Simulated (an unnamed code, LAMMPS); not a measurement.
# A ladder of settings on glassy 71SiO2-17Al2O3-4Li2O-4ZnO-4Gd2O3 (mol %) (81 atoms), part 2 of 3

Aim: see how far forces, energy, pressure and gap of glassy 71SiO2-17Al2O3-4Li2O-4ZnO-4Gd2O3 (mol %) (81 atoms) move when the settings change, and what each change costs. A setting counts as converged where the r.m.s. difference of forces stays under 1 % of the r.m.s. force.

unnamed code; Kohn-Sham DFT, PBE, PAW (set soft_2), plane waves.

The cell: 17 Si, 8 Al, 2 Li, 1 Zn, 2 Gd and 51 O. The quench rate of 50 K/ps is many orders above laboratory rates. The network of bonds at the start is that of the classical potential that made the cell. Without a Hubbard term or exact exchange, open shells on Gd are likely too delocalised. Only the Γ point is sampled in the main run, in a cell whose shortest periodic width is 10 Å.

So far. Step 3 (Plane-wave single point): The r.m.s. force component of 1.2 eV/Å and the pressure of 6.9 GPa set the scale for the differences below.

### 4. Cutoff 300 eV

The basis is cut, and this run measures the price in accuracy. It goes from 420 to 300 eV.

Contents of input.yaml:

```yaml
crystal:
  lattice:
    - [10.13751, 0.0, 0.0]
    - [0.0, 10.13751, 0.0]
    - [0.0, 0.0, 10.13751]
  atoms:
    [... the 81 atom lines of step 3 ...]
magnetization:
  spin_polarized: true
kpoints:
  mp_grid: { grid: [1, 1, 1] }
hamiltonian:
  xc: pbe
scf:
  occupations: { method: gaussian, width: 0.025 }
output:
  forces: true
  stress: true
  populations: true
  dos:
    method: { smearing: { sigma: 0.08 } }
    de: 0.1
    projected: { site_lists: { Al: [Al], Gd: [Gd], Li: [Li], O: [O], Si: [Si] } }
  eigenvalues: true
basis:
  ecutwfc: "300 eV"
```

The run is started by

```console
$ dft run input.yaml --threads 4 --pin off --max-ram 8192MiB --backend cpu --events-out ev --progress --plain --runs-dir out
```

Numbers of over 12 decimals in the logs are rounded to 6 here.

What it wrote:

```text
Warning: basis.ecutwfc = 300 eV is below the records' recommended 420 eV, and the density's cutoff is lower with it unless basis.ecutrho_ratio is high enough to keep the records' density cutoff: compare with a run at a higher cutoff
[...]
Crystal: 81 atoms, lattice volume = 1041.823 Å³
Basis set: ecut = 300 eV, 12197 PW (Γ), exchange–correlation on 120×120×120 points (8 copies of the dense FFT grid, shifted against one another)
Bands: 314, of which v1, the nominal top of the filled ones, is band 226 counted from 1 (225 counted from 0)
Symmetry: 1 space group operations
[...]
k-points: 1
[...]
Starting moments: Σ|m| = 14 μB on 2 of 81 sites
[...]
SCF iter   1: F=—  HF=-66671.468432 eV  |F-HF|=—  |Δ(HF+E_count)|=         —  Δρ=2.29e-1 (↑9.32e-2 ↓2.29e-1)  dr2=1.92e3  dr2_m=5.47e1  M=0.887 μB ∫|m|=2.569 μB  β_m=0.02  ethr=3.10e-3  ⟨swp⟩=6.0  Hψ=2628  notcnv=0  defer=85
[...]
SCF iter  46: F=-66503.602197 eV  HF=-66503.602197 eV  |F-HF|=1.06e-8  |Δ(HF+E_count)|=   4.09e-8  Δρ=1.01e-6 (↑1.01e-6 ↓9.24e-7)  dr2=4.63e-8  dr2_m=1.83e-10  M=14.000 μB ∫|m|=14.041 μB  ethr=2.21e-11  ⟨swp⟩=16.0  Hψ=3943  notcnv=0
SCF 1 converged in 46 iterations: F = -66503.602197 eV  dr2 = 4.63e-8
[...]
SCF converged after 46 iterations
Magnetization: 14.0000 μB (233.0000 up, 219.0000 down)
Absolute magnetization: 14.0428 μB (∫|ρ↑−ρ↓|, with the PAW one-centre terms)
[...]
Per-site moments (μB) at R_I (Å): [(-1.6409494440612434e-5, 0.624295), (-0.000115075, 0.642770), (5.251111462077661e-7, 0.645189), (1.160192208858801e-6, 0.647874), (8.692897538359689e-7, 0.662360), [...]
Free energy (F): -66503.602197 eV
[...]
Internal energy: -66503.602197 eV  (E = F + TS)
E sigma→0 (E₀):  -66503.602197 eV
Fermi energy:    4.932916 eV
[...]
--- Forces (eV/Å), atoms counted from 1 ---
  atom   1  Si    -2.07990168    -3.44168607    -2.48359805
  atom   2  Si     2.10263182     1.41334523     0.50888067
  atom   3  Si    -1.75696559    -1.03284426    -0.01215051
  atom   4  Si     0.69181717    -1.26263773    -0.54639364
  atom   5  Si    -0.60641119    -1.11674531    -1.23576012
  atom   6  Si     0.82672626    -2.06508448     1.17471447
  atom   7  Si     2.80065210     1.05518098    -1.04366738
  atom   8  Si    -0.59901134    -2.05802527     0.44551943
  atom   9  Si     0.79635947     3.23151927     2.52369412
  atom  10  Si    -0.16477633     1.11760790    -1.88596129
  atom  11  Si     0.36275962     1.34117382    -0.35064641
  atom  12  Si    -1.12530756    -0.54455362     0.75664120
  atom  13  Si     1.07673735    -0.29778183    -0.04607079
  atom  14  Si     1.49556968    -0.17663203     2.41517581
[...]
atom  80  O     -0.78484138     0.49200849     1.09009542
  atom  81  O      2.13653861    -1.87447476     0.03554163
  max |Σ_I F_I| component: 3.63e-4 eV/Å
--- Stress (GPa, compression-positive) ---
        6.353446       1.203720       1.407563
        1.203714       8.586101       1.908960
        1.407548       1.908969       5.857874
  P = ⅓ Tr σ = 6.9325 GPa (69.325 kbar)
--- Band table (eV) ---
[...]
--- Löwdin populations: 81 sites ---
  site symbol       q [e]    m [muB]
     0     Si      2.2346    -0.0002
     1     Si      2.2439    -0.0001
     2     Si      2.2153    -0.0000
[...]
80      O      6.8492     0.0004
  spilling = 0.010064 (of n_electrons = 452.000000)
```

Elapsed: 56 s, on 4 threads of Arm Neoverse V1, shared host; peak memory 1.5 GiB; 3.6 min of CPU time.

The program notes that the cutoff lies under the one recommended for these potentials.

Forces differ from the reference by 34 meV/Å r.m.s., 2.7 % of their size, over a tolerance of 1 %; the energy by +308 meV/atom, the pressure by +0.036 GPa and the gap by -0.21 eV. The setting is coarser than the default on purpose.

### 5. K-mesh 2×2×2

Large cells are often run on few k-points; this run checks whether the reference had enough.

Changes to input.yaml since step 4:

```diff
@@ -10,3 +10,3 @@
 kpoints:
-  mp_grid: { grid: [1, 1, 1] }
+  mp_grid: { grid: [2, 2, 2] }
 hamiltonian:
@@ -18,3 +18,3 @@
   stress: true
-  populations: true
+  populations: intrinsic
   dos:
@@ -24,3 +24 @@
   eigenvalues: true
-basis:
-  ecutwfc: "300 eV"
```

What it wrote:

```text
[...]
Crystal: 81 atoms, lattice volume = 1041.823 Å³
Basis set: ecut = 420 eV, 20341 PW (Γ), exchange–correlation on 144×144×144 points (8 copies of the dense FFT grid, shifted against one another)
Bands: 314, of which v1, the nominal top of the filled ones, is band 226 counted from 1 (225 counted from 0)
Symmetry: 1 space group operations
[...]
k-points: 8
[...]
Starting moments: Σ|m| = 14 μB on 2 of 81 sites
[...]
SCF iter   1: F=—  HF=-66698.525871 eV  |F-HF|=—  |Δ(HF+E_count)|=         —  Δρ=2.29e-1 (↑9.40e-2 ↓2.29e-1)  dr2=1.88e3  dr2_m=5.55e1  M=0.162 μB ∫|m|=1.959 μB  β_m=0.02  ethr=3.10e-3  ⟨swp⟩=6.0  Hψ=21164  notcnv=0  defer=750
[...]
SCF iter   2: F=—  HF=-66664.714014 eV  |F-HF|=—  |Δ(HF+E_count)|=    3.38e1  Δρ=2.21e-1 (↑8.92e-2 ↓2.21e-1)  dr2=1.75e3  dr2_m=5.24e1  M=0.065 μB ∫|m|=1.602 μB  β_m=0.02  ethr=3.10e-3  ⟨swp⟩=2.1  Hψ=8652  notcnv=0  defer=1268
[...]
SCF iter  16: F=—  HF=-66525.331077 eV  |F-HF|=—  |Δ(HF+E_count)|=   8.30e-1  Δρ=8.16e-2 (↑4.78e-2 ↓8.16e-2)  dr2=2.26e2  dr2_m=4.54e0  M=8.000 μB ∫|m|=8.108 μB  β_m=0.30  ethr=3.10e-3  ⟨swp⟩=5.2  Hψ=7996  notcnv=0  defer=1327
[...]
spin-set hold released at iteration 16 (site moments' squared step at or under half its running peak, from the soft ceiling on): the magnetisation degrees of freedom join the quasi-Newton model from the next iteration; the mixer history was flushed
SCF iter  17: F=—  HF=-66654.887330 eV  |F-HF|=—  |Δ(HF+E_count)|=    1.30e2  Δρ=1.80e-1 (↑1.80e-1 ↓1.58e-1)  dr2=1.32e3  dr2_m=4.50e1  M=0.000 μB ∫|m|=0.363 μB  β_m=0.16  ethr=3.10e-3  ⟨swp⟩=4.4  Hψ=15189  notcnv=0  defer=1239  recentre
SCF iter  18: F=—  HF=-66524.223711 eV  |F-HF|=—  |Δ(HF+E_count)|=    1.31e2  Δρ=6.24e-2 (↑6.24e-2 ↓4.78e-2)  dr2=9.50e1  dr2_m=1.30e1  M=10.010 μB ∫|m|=10.139 μB  β_m=0.28  ethr=3.10e-3  ⟨swp⟩=3.5  Hψ=10088  notcnv=0  defer=1291
[...]
SCF iter  40: F=—  HF=-66528.755357 eV  |F-HF|=—  |Δ(HF+E_count)|=   2.07e-1  Δρ=7.65e-3 (↑3.40e-3 ↓7.65e-3)  dr2=4.02e-1  dr2_m=2.66e-1  M=14.000 μB ∫|m|=14.048 μB  β_m=0.95  ethr=6.84e-5  ⟨swp⟩=4.1  Hψ=8547  notcnv=0  defer=1236
[...]
SCF iter  42: F=—  HF=-66528.738997 eV  |F-HF|=—  |Δ(HF+E_count)|=   1.39e-1  Δρ=2.53e-3 (↑1.37e-3 ↓2.53e-3)  dr2=1.47e-1  dr2_m=7.58e-3  M=14.000 μB ∫|m|=14.054 μB  β_m=0.69  ethr=6.84e-5  ⟨swp⟩=4.9  Hψ=8674  notcnv=0  defer=1241
[...]
SCF iter  53: F=-66528.676173 eV  HF=-66528.676172 eV  |F-HF|=2.37e-9  |Δ(HF+E_count)|=   8.54e-9  Δρ=2.32e-7 (↑2.25e-7 ↓2.32e-7)  dr2=3.26e-9  dr2_m=5.27e-12  M=14.000 μB ∫|m|=14.051 μB  β_m=0.80  ethr=4.33e-12  ⟨swp⟩=1.0  Hψ=12439  notcnv=0
SCF iter  54: F=-66528.676173 eV  HF=-66528.676173 eV  |F-HF|=3.35e-10  |Δ(HF+E_count)|=   3.03e-9  Δρ=1.66e-7 (↑1.66e-7 ↓1.62e-7)  dr2=1.05e-9  dr2_m=1.74e-12  M=14.000 μB ∫|m|=14.051 μB  ethr=1.00e-12  ⟨swp⟩=1.0  Hψ=12455  notcnv=0
SCF 1 converged in 54 iterations: F = -66528.676173 eV  dr2 = 1.05e-9
[...]
SCF converged after 54 iterations
[...]
the last check of whether an eigenvalue changes by more than its tolerance under the output density was not made (no_room)
Magnetization: 14.0000 μB (233.0000 up, 219.0000 down)
Absolute magnetization: 14.0530 μB (∫|ρ↑−ρ↓|, with the PAW one-centre terms)
[...]
Per-site moments (μB) at R_I (Å): [(-1.3528895913998296e-5, 0.624295), (-0.000118187, 0.642770), (-1.2561550910691265e-7, 0.645189), (6.589912421788535e-7, 0.647874), (1.7071456023088631e-6, [...]
Free energy (F): -66528.676173 eV
[...]
Internal energy: -66528.676173 eV  (E = F + TS)
E sigma→0 (E₀):  -66528.676173 eV
Fermi energy:    5.043726 eV
[...]
Σ components = -66528.676173   (vs F -66528.676173, Δ=0.00e0)
--- Forces (eV/Å), atoms counted from 1 ---
  atom   1  Si    -2.09538616    -3.46368465    -2.52272228
  atom   2  Si     2.09777656     1.40100238     0.51114800
  atom   3  Si    -1.74091102    -1.00046011    -0.00704153
  atom   4  Si     0.71243892    -1.27063797    -0.57252592
[...]
atom  81  O      2.17239675    -1.87614705     0.04144031
  max |Σ_I F_I| component: 2.03e-5 eV/Å
--- Stress (GPa, compression-positive) ---
        6.389603       1.210409       1.431287
        1.210404       8.522529       1.848583
        1.431273       1.848592       5.808302
  P = ⅓ Tr σ = 6.9068 GPa (69.068 kbar)
--- Band table (eV; the first three rows and the last of 16) ---
[...]
--- intrinsic populations: 81 sites ---
  site symbol       q [e]    m [muB]
     0     Si      2.2672    -0.0001
     1     Si      2.2772    -0.0001
     2     Si      2.2481    -0.0000
[...]
80      O      6.9253     0.0003
  spilling = -0.000000 (of n_electrons = 452.000000)
```

Run time: 15 min. Hardware: 4 threads; peak memory 7.2 GiB; 58 min of CPU time.

Forces differ from the reference by 4.9 meV/Å r.m.s., 0.40 % of their size, within a tolerance of 1 %; the energy by -1.1 meV/atom and the gap by -0.017 eV. It took 15 min and 54 cycles; the reference's time can't be set against it, since the two runs asked for unlike analyses.

### 6. Cutoff 250 eV

The basis is cut, and this run measures the price in accuracy. It goes from 420 to 250 eV.

Changes to input.yaml since step 5:

```diff
@@ -10,3 +10,3 @@
 kpoints:
-  mp_grid: { grid: [2, 2, 2] }
+  mp_grid: { grid: [1, 1, 1] }
 hamiltonian:
@@ -18,3 +18,3 @@
   stress: true
-  populations: intrinsic
+  populations: true
   dos:
@@ -24 +24,3 @@
   eigenvalues: true
+basis:
+  ecutwfc: "250 eV"
```

What it wrote:

```text
[...]
Crystal: 81 atoms, lattice volume = 1041.823 Å³
Basis set: ecut = 250 eV, 9315 PW (Γ), exchange–correlation on 108×108×108 points (8 copies of the dense FFT grid, shifted against one another)
Bands: 314, of which v1, the nominal top of the filled ones, is band 226 counted from 1 (225 counted from 0)
Symmetry: 1 space group operations
[...]
k-points: 1
[...]
Starting moments: Σ|m| = 14 μB on 2 of 81 sites
[...]
SCF iter   1: F=—  HF=-66587.075610 eV  |F-HF|=—  |Δ(HF+E_count)|=         —  Δρ=2.28e-1 (↑9.42e-2 ↓2.28e-1)  dr2=2.08e3  dr2_m=5.23e1  M=2.044 μB ∫|m|=3.539 μB  β_m=0.02  ethr=3.10e-3  ⟨swp⟩=6.0  Hψ=2515  notcnv=0  defer=123
[...]
SCF iter  22: F=-66424.636917 eV  HF=-66424.636917 eV  |F-HF|=3.74e-8  |Δ(HF+E_count)|=   7.33e-8  Δρ=1.50e-6 (↑1.44e-6 ↓1.50e-6)  dr2=8.36e-8  dr2_m=1.15e-10  M=14.000 μB ∫|m|=14.021 μB  ethr=2.21e-11  ⟨swp⟩=15.0  Hψ=3821  notcnv=0
SCF 1 converged in 22 iterations: F = -66424.636917 eV  dr2 = 8.36e-8
[...]
SCF converged after 22 iterations
Magnetization: 14.0000 μB (233.0000 up, 219.0000 down)
Absolute magnetization: 14.0217 μB (∫|ρ↑−ρ↓|, with the PAW one-centre terms)
[...]
Per-site moments (μB) at R_I (Å): [(-4.006282178989855e-5, 0.624295), (-0.000125919, 0.642770), (7.5056341709465464e-6, 0.645189), (3.6638467454744884e-6, 0.647874), (6.629370201390735e-6, 0.662360), [...]
Free energy (F): -66424.636917 eV
[...]
Internal energy: -66424.636917 eV  (E = F + TS)
E sigma→0 (E₀):  -66424.636917 eV
Fermi energy:    4.522784 eV
[...]
--- Forces (eV/Å), atoms counted from 1 ---
  atom   1  Si    -1.96493093    -3.22445404    -2.35745080
  atom   2  Si     2.00339882     1.24660471     0.44668607
  atom   3  Si    -1.74301195    -0.87857787    -0.00050530
  atom   4  Si     0.76862754    -1.19307568    -0.62516714
  atom   5  Si    -0.58782802    -1.10933009    -1.23669288
  atom   6  Si     0.70802827    -2.02397261     1.14901649
  atom   7  Si     2.68764610     1.00727002    -1.00307878
  atom   8  Si    -0.45977055    -1.83332970     0.42526726
  atom   9  Si     0.85887552     2.96378612     2.37254299
  atom  10  Si    -0.10972981     0.98914581    -1.62652797
  atom  11  Si     0.39914656     1.21733885    -0.43707557
  atom  12  Si    -1.00460222    -0.42250316     0.91346829
  atom  13  Si     1.17319414    -0.26932949     0.02817538
  atom  14  Si     1.41566836    -0.13505011     2.23381079
[...]
atom  80  O     -0.92687260     0.35074975     1.17956649
  atom  81  O      2.21395709    -2.15189814    -0.28965168
  max |Σ_I F_I| component: 4.55e-4 eV/Å
--- Stress (GPa, compression-positive) ---
        8.899814       1.168182       1.496154
        1.168175      10.629753       1.769838
        1.496138       1.769849       8.097565
  P = ⅓ Tr σ = 9.2090 GPa (92.090 kbar)
--- Band table (eV) ---
[...]
--- Löwdin populations: 81 sites ---
  site symbol       q [e]    m [muB]
     0     Si      2.2149    -0.0005
     1     Si      2.2249    -0.0004
     2     Si      2.1963    -0.0000
[...]
80      O      6.8653     0.0008
  spilling = 0.009446 (of n_electrons = 452.000000)
```

Run time: 24 s. Hardware: 4 threads; peak memory 1.2 GiB.

Forces differ from the reference by 162 meV/Å r.m.s., 13 % of their size, far over a tolerance of 1 %; the energy by +1283 meV/atom, the pressure by +2.3 GPa and the gap by -1.1 eV. The setting is coarser than the default on purpose.

### 7. Functional revPBE

This functional strengthens the gradient correction of exchange, which tends to weaken binding against PBE.

This step: Kohn-Sham DFT, revPBE, PAW (set soft_2), plane waves (unnamed code).

Changes to input.yaml since step 6:

```diff
@@ -12,3 +12,3 @@
 hamiltonian:
-  xc: pbe
+  xc: revpbe
 scf:
@@ -20,3 +20,3 @@
   dos:
-    method: { smearing: { sigma: 0.08 } }
+    method: { smearing: { sigma: 0.1 } }
     de: 0.1
@@ -24,3 +24 @@
   eigenvalues: true
-basis:
-  ecutwfc: "250 eV"
```

What it wrote:

```text
[...]
Crystal: 81 atoms, lattice volume = 1041.823 Å³
Basis set: ecut = 420 eV, 20341 PW (Γ), exchange–correlation on 144×144×144 points (8 copies of the dense FFT grid, shifted against one another)
Bands: 314, of which v1, the nominal top of the filled ones, is band 226 counted from 1 (225 counted from 0)
Symmetry: 1 space group operations
[...]
k-points: 1
[...]
Starting moments: Σ|m| = 14 μB on 2 of 81 sites
[...]
SCF iter   1: F=—  HF=-66836.082105 eV  |F-HF|=—  |Δ(HF+E_count)|=         —  Δρ=2.29e-1 (↑9.42e-2 ↓2.29e-1)  dr2=1.88e3  dr2_m=5.55e1  M=0.196 μB ∫|m|=2.039 μB  β_m=0.02  ethr=3.10e-3  ⟨swp⟩=6.0  Hψ=2640  notcnv=0  defer=91
[...]
SCF iter   3: F=—  HF=-66755.612426 eV  |F-HF|=—  |Δ(HF+E_count)|=    4.67e1  Δρ=2.11e-1 (↑8.34e-2 ↓2.11e-1)  dr2=1.58e3  dr2_m=4.96e1  M=0.022 μB ∫|m|=1.294 μB  β_m=0.02  ethr=3.10e-3  ⟨swp⟩=2.5  Hψ=1005  notcnv=0  defer=159
[...]
SCF iter  13: F=—  HF=-66856.241326 eV  |F-HF|=—  |Δ(HF+E_count)|=    1.74e2  Δρ=1.70e-1 (↑1.12e-1 ↓1.70e-1)  dr2=1.14e3  dr2_m=2.51e1  M=6.429 μB ∫|m|=8.215 μB  β_m=0.30  ethr=3.10e-3  ⟨swp⟩=6.5  Hψ=1923  notcnv=0  defer=152
[...]
SCF iter  15: F=—  HF=-66717.565331 eV  |F-HF|=—  |Δ(HF+E_count)|=    1.59e2  Δρ=1.79e-1 (↑1.79e-1 ↓6.26e-2)  dr2=7.93e2  dr2_m=3.99e1  M=4.000 μB ∫|m|=4.421 μB  β_m=0.16  ethr=3.10e-3  ⟨swp⟩=13.5  Hψ=3194  notcnv=0  defer=157
[...]
SCF iter  43: F=—  HF=-66667.477669 eV  |F-HF|=—  |Δ(HF+E_count)|=   7.64e-7  Δρ=3.24e-6 (↑3.24e-6 ↓3.08e-6)  dr2=4.01e-7  dr2_m=1.61e-9  M=14.000 μB ∫|m|=14.047 μB  β_m=0.67  ethr=3.46e-10  ⟨swp⟩=2.0  Hψ=923  notcnv=0  defer=153
SCF iter  44: F=-66667.477669 eV  HF=-66667.477669 eV  |F-HF|=2.29e-8  |Δ(HF+E_count)|=   1.14e-7  Δρ=9.24e-7 (↑8.42e-7 ↓9.24e-7)  dr2=3.77e-8  dr2_m=8.46e-10  M=14.000 μB ∫|m|=14.047 μB  ethr=2.21e-11  ⟨swp⟩=15.5  Hψ=4651  notcnv=0
SCF 1 converged in 44 iterations: F = -66667.477669 eV  dr2 = 3.77e-8
[...]
SCF converged after 44 iterations
Magnetization: 14.0000 μB (233.0000 up, 219.0000 down)
Absolute magnetization: 14.0490 μB (∫|ρ↑−ρ↓|, with the PAW one-centre terms)
[...]
Per-site moments (μB) at R_I (Å): [(-8.819901189873991e-6, 0.624295), (-0.000108713, 0.642770), (-1.3552826867874628e-7, 0.645189), (4.4417735922035054e-7, 0.647874), (-5.375002406870316e-7, [...]
Free energy (F): -66667.477669 eV
[...]
Internal energy: -66667.477669 eV  (E = F + TS)
E sigma→0 (E₀):  -66667.477669 eV
Fermi energy:    5.166124 eV
[...]
Σ components = -66667.477669   (vs F -66667.477669, Δ=0.00e0)
--- Forces (eV/Å), atoms counted from 1 ---
  atom   1  Si    -2.13174242    -3.50538977    -2.53938004
  atom   2  Si     2.10659615     1.41583324     0.51759516
  atom   3  Si    -1.77616758    -1.03239158    -0.01299462
  atom   4  Si     0.69919776    -1.28048762    -0.56090078
[...]
atom  81  O      2.24100276    -2.02894740    -0.03527297
  max |Σ_I F_I| component: 6.49e-5 eV/Å
--- Stress (GPa, compression-positive) ---
        8.948500       1.240634       1.412819
        1.240628      11.081674       1.845181
        1.412802       1.845192       8.406931
  P = ⅓ Tr σ = 9.4790 GPa (94.790 kbar)
--- Band table (eV) ---
[...]
--- Löwdin populations: 81 sites ---
  site symbol       q [e]    m [muB]
     0     Si      2.2371    -0.0001
     1     Si      2.2464    -0.0001
     2     Si      2.2179    -0.0000
[...]
80      O      6.8441     0.0003
  spilling = 0.010743 (of n_electrons = 452.000000)
```

The job ended after 85 s (4 threads; peak memory 2.2 GiB; 5.5 min of CPU time).

Forces differ from the reference by 45 meV/Å r.m.s., 3.6 % of their size; the pressure by +2.6 GPa and the gap by -0.013 eV.

### 8. The ladder side by side

Differences are against the plane-wave reference (Kohn-Sham DFT, PBE, PAW (set soft_2), plane waves), whose r.m.s. force component is 1.24 eV/Å. Energies are set beside the reference only for runs with its functional, potentials and electron count. The program adds a Pulay correction for the finite basis to its stress, so pressure follows the cutoff otherwise than in a code without one. Times are for 4 threads of Arm Neoverse V1, shared host. The reference's time includes ELF and grids, which some other runs skip.

| run | Δ force, r.m.s. (meV/Å) | share of r.m.s. force (%) | Δ energy (meV/atom) | Δ pressure (GPa) | Δ gap (eV) | cycles | time | host memory (GiB) | moment (μB) |
| --- | --- | --- | --- | --- | --- | --- | --- | --- | --- |
| reference | - | - | - | - | - | 56 | 2 min | 2.1 | 14.0 |
| cutoff 300 eV | 34.0 | 2.74 | 308 | 0.0358 | -0.207 | 46 | 56 s | 1.5 | 14.0 |
| k-mesh 2×2×2 | 4.93 | 0.398 | -1.12 | 0.0101 | -0.0169 | 54 | 15 min | 7.2 | 14.0 |
| cutoff 250 eV | 162 | 13.1 | 1283 | 2.31 | -1.06 | 22 | 24 s | 1.2 | 14.0 |
| functional revPBE | 45.2 | 3.64 | - | 2.58 | -0.0125 | 44 | 85 s | 2.2 | 14.0 |

(Part 2 of 3 ends here.)

[Logs are printed without paths, hosts, clocks, repeated set-up lines and the standing remarks that a program may print on its own settings, such as how far it seeks lower states.]

[Hosts, paths, dates, database ids (printed as entryN), source tags and the programs' standing remarks are cut or masked in the printed files.]
